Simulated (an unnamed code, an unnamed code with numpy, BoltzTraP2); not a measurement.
# GeBr2 (invented, fluorite type): band edges, effective masses and transport, part 3 of 4

Aim: where do the bands of GeBr2 (invented, fluorite type) have their extrema, how heavy are electrons and holes, and what Seebeck coefficient follows?

unnamed code; DFT PBE, scalar-relativistic, plane waves, PAW.

So far, gap on the ground-state mesh (eV): step 2 (a first look on a coarse mesh) 1.45; step 3 (rough relaxation) 1.84; step 4 (relaxing the structure) 1.79; step 6 (bands over the whole zone) 1.79; step 9 (effective masses) 1.79.

## Step 10: Boltzmann transport at constant relaxation time

Boltzmann transport with one relaxation time: doping only moves the chemical potential, and τ drops out of the Seebeck and Hall coefficients.

This step: DFT PBE, scalar-relativistic, plane waves, PAW (unnamed code with numpy post-processing).

This step gave:

| Quantity | Value |
| --- | --- |
| hole density-of-states mass at 300 K | 3.19 m_e, all valleys |
| electron density-of-states mass at 300 K | 1.63 m_e, all valleys; rough where light |
| gap used | 1.786 eV |

Rigid bands, constant relaxation time; rows that the mesh does not resolve are left out; x, y and z agree. Transport, by row, the first 40 of 48 rows:

```
T (K)  doping (cm^-3, + holes)  mu - E_VBM (eV)  S x (uV/K)  sigma/tau x (1/(Ω m s))  kappa_e/tau x (W/(m K s))  S² sigma/tau x (W/(m K² s))  R_H, B along z (cm³/C)  Lorenz number (1e-8 V²/K²)  conductivity mass (m_e)  minority/majority carriers  mean S with tau ~ 1/DOS (uV/K)
  300                 -1.00e21            1.998       -54.3                  6.26e19                    4.38e14                      1.84e11                -0.00535                        2.33                     0.45                    3.90e-35                           -30.6
  300                 -3.00e20            1.885       -95.8                  2.07e19                    1.40e14                      1.89e11                 -0.0184                        2.25                    0.409                    1.00e-32                           -51.4
  300                 -1.00e20            1.823        -158                  7.34e18                    4.56e13                      1.83e11                 -0.0558                        2.07                    0.384                    3.40e-31                          -106.9
  300                 -3.00e19            1.778      -246.9                  2.26e18                    1.34e13                      1.38e11                  -0.188                        1.97                    0.373                    6.40e-30                          -190.4
  300                 -1.00e19            1.746      -336.6                  7.62e17                    4.42e12                      8.64e10                  -0.564                        1.93                     0.37                    6.80e-29                          -277.9
  300                 -3.00e18            1.713      -438.5                  2.30e17                    1.32e12                      4.41e10                   -1.88                        1.92                    0.368                    8.00e-28                          -378.9
  300                 -1.00e18            1.684      -532.7                  7.66e16                    4.40e11                      2.17e10                   -5.65                        1.92                    0.368                    7.30e-27                          -472.7
  300                 -1.00e17            1.624      -730.8                  7.66e15                    4.40e10                       4.09e9                   -56.5                        1.92                    0.368                    7.40e-25                          -670.8
  300                  1.00e17           0.1879       851.2                  3.13e15                    1.71e10                       2.27e9                    29.1                        1.82                    0.901                    7.40e-25                           805.8
  300                  1.00e18           0.1283       652.8                  3.13e16                    1.71e11                      1.33e10                    2.91                        1.82                    0.901                    7.40e-27                           607.5
  300                  3.00e18           0.0998       558.3                  9.39e16                    5.14e11                      2.93e10                   0.971                        1.83                    0.901                    8.20e-28                             513
  300                  1.00e19           0.0682       454.8                  3.13e17                    1.72e12                      6.47e10                   0.291                        1.83                      0.9                    7.20e-29                           409.9
  300                  3.00e19           0.0387       360.9                  9.40e17                    5.18e12                      1.22e11                  0.0968                        1.84                    0.899                    7.70e-30                             317
  300                  1.00e20           0.0035       259.9                  3.15e18                    1.76e13                      2.13e11                  0.0288                        1.87                    0.896                    5.90e-31                           218.5
  300                  3.00e20          -0.0363       172.7                  9.50e18                    5.56e13                      2.84e11                 0.00945                        1.95                     0.89                    4.20e-32                             135
  300                  1.00e21           -0.104        93.7                  3.14e19                    2.00e14                      2.76e11                 0.00264                        2.13                    0.897                    9.30e-34                              62
  600                 -1.00e21            1.986       -97.2                  6.12e19                    7.62e14                      5.79e11                -0.00536                        2.07                     0.46                    8.90e-18                           -58.1
  600                 -3.00e20            1.859      -168.6                  1.98e19                    2.41e14                      5.62e11                 -0.0183                        2.04                    0.428                    3.50e-16                            -111
  600                 -1.00e20             1.78      -248.5                  6.83e18                    8.12e13                      4.22e11                 -0.0554                        1.98                    0.413                    4.80e-15                            -185
  600                 -3.00e19            1.709      -346.2                  2.08e18                    2.43e13                      2.49e11                  -0.185                        1.95                    0.406                    6.30e-14                          -280.5
  600                 -1.00e19            1.649      -439.1                  6.97e17                    8.11e12                      1.34e11                  -0.557                        1.94                    0.404                    6.00e-13                          -372.6
  600                 -3.00e18            1.586      -542.2                  2.09e17                    2.43e12                      6.16e10                   -1.86                        1.94                    0.404                    6.80e-12                          -475.4
  600                 -1.00e18            1.529      -636.7                  6.98e16                    8.11e11                      2.83e10                   -5.57                        1.94                    0.403                    6.10e-11                          -569.8
  600                 -1.00e17             1.41        -835                  6.99e15                    8.11e10                       4.87e9                   -55.7                        1.94                    0.403                     6.10e-9                          -768.1
  600                  1.00e17           0.4325       938.7                  3.08e15                    3.40e10                       2.72e9                    26.3                        1.84                    0.913                     6.20e-9                             890
  600                  1.00e18           0.3134       740.3                  3.08e16                    3.40e11                      1.69e10                    2.63                        1.84                    0.913                    6.10e-11                           691.6
  600                  3.00e18           0.2565       645.6                  9.26e16                    1.02e12                      3.86e10                   0.876                        1.84                    0.913                    6.80e-12                             597
  600                  1.00e19            0.194         542                  3.08e17                    3.40e12                      9.06e10                   0.263                        1.84                    0.914                    6.10e-13                           493.4
  600                  3.00e19           0.1364       447.7                  9.25e17                    1.02e13                      1.85e11                  0.0874                        1.84                    0.914                    6.70e-14                           399.2
  600                  1.00e20           0.0713         345                  3.08e18                    3.43e13                      3.67e11                  0.0261                        1.86                    0.915                    5.70e-15                             297
  600                  3.00e20           0.0067       253.6                  9.21e18                    1.05e14                      5.92e11                 0.00854                         1.9                    0.918                    5.40e-16                           206.7
  600                  1.00e21          -0.0819       161.1                  3.02e19                    3.67e14                      7.83e11                 0.00239                        2.03                    0.935                    2.90e-17                           116.9
  900                 -1.00e21            1.965      -131.2                  5.87e19                    1.00e15                      1.01e12                -0.00539                         1.9                     0.48                    8.30e-12                           -85.2
  900                 -3.00e20            1.818      -216.7                  1.88e19                    3.12e14                      8.81e11                 -0.0182                        1.85                     0.45                    1.80e-10                          -157.2
  900                 -1.00e20            1.716      -303.9                  6.41e18                    1.05e14                      5.92e11                  -0.055                        1.83                     0.44                     2.00e-9                          -239.7
  900                 -3.00e19            1.616      -404.7                  1.94e18                    3.18e13                      3.18e11                  -0.184                        1.82                    0.435                     2.50e-8                          -338.8
  900                 -1.00e19            1.529      -498.4                  6.49e17                    1.06e13                      1.61e11                  -0.552                        1.82                    0.434                     2.30e-7                            -432
  900                 -3.00e18            1.435      -601.9                  1.95e17                    3.18e12                      7.06e10                   -1.84                        1.82                    0.434                     2.60e-6                          -535.3
  900                 -1.00e18             1.35      -696.4                  6.50e16                    1.06e12                      3.15e10                   -5.52                        1.82                    0.434                     2.30e-5                          -629.8
  900                 -1.00e17            1.171      -892.1                  6.52e15                    1.42e11                       5.19e9                     -55                        2.42                    0.433                      0.0023                          -827.2
```

Mean of the diagonal. Table of Seebeck coefficient by p-type doping:

```
p-type doping (cm^-3)  300 K (μV/K)  600 K (μV/K)  900 K (μV/K)
               1.0e17           851           939           982
               1.0e18           653           740           796
               3.0e18           558           646           702
               1.0e19           455           542           598
               3.0e19           361           448           503
               1.0e20           260           345           400
               3.0e20           173           254           308
               1.0e21          93.7           161           212
```

The density of states has structure finer than the step of the table below, so its rows give means over 0.2 eV, whole bins alone (the curve runs from -1.5 to 3.28 eV). Peaks (eV: height): -0.98: 5.70, -0.82: 6.79, -0.52: 6.53.

Density of states against energy, zero at the valence-band maximum; means over each step:

```
energy (eV)  density of states (states/eV/cell)
       -1.4                                2.30
       -1.2                                3.12
       -1.0                                4.53
       -0.8                                4.89
       -0.6                                5.40
       -0.4                                4.39
       -0.2                                1.67
        0.0                               0.366
        0.2                                   0
        0.4                                   0
        0.6                                   0
        0.8                                   0
        1.0                                   0
        1.2                                   0
        1.4                                   0
        1.6                                   0
        1.8                               0.143
        2.0                               0.678
        2.2                                1.12
        2.4                                1.34
        2.6                                1.59
        2.8                                1.87
        3.0                                2.27
```

Settings: bands on 14×14×14 points, 692 star functions (5 a point), sums on 90×90×90; no shift of the gap.

The thermal density-of-states mass of electrons, 1.6 mₑ, agrees with 1.5 mₑ from the curvature and the valley count.

Measured cost of this study's runs, whether or not they are used above (unnamed code, PBE, GeBr2, 3 atoms, cutoff 420 eV), all on 2 threads of Arm Neoverse V1, shared host:

| run | k-mesh | dense mesh | runs | wall time |
| --- | --- | --- | --- | --- |
| SCF | 6×6×6 | – | 1 | 1.4 s |
| cell relaxation | 6×6×6 | – | 1 | 4.5 s |
| cell relaxation | 8×8×8 | – | 2 | 4.7 to 5.2 s each |
| SCF, dense-mesh levels and bands, from a saved state | 8×8×8 | 14×14×14 | 1 | 6.2 s |
| SCF and states at listed k-points, from a saved state | 8×8×8 | – | 3 | 2.5 to 7 s each |

[end of part 3 of 4]

[Launcher and loader lines and one remark on files are left out of these logs.]

[Logs are printed without paths, hosts, clocks, repeated set-up lines and the standing remarks that a program may print on its own settings, such as how far it seeks lower states.]

[Hosts, paths, dates, database ids (printed as entryN), source tags and the programs' standing remarks are cut or masked in the printed files.]
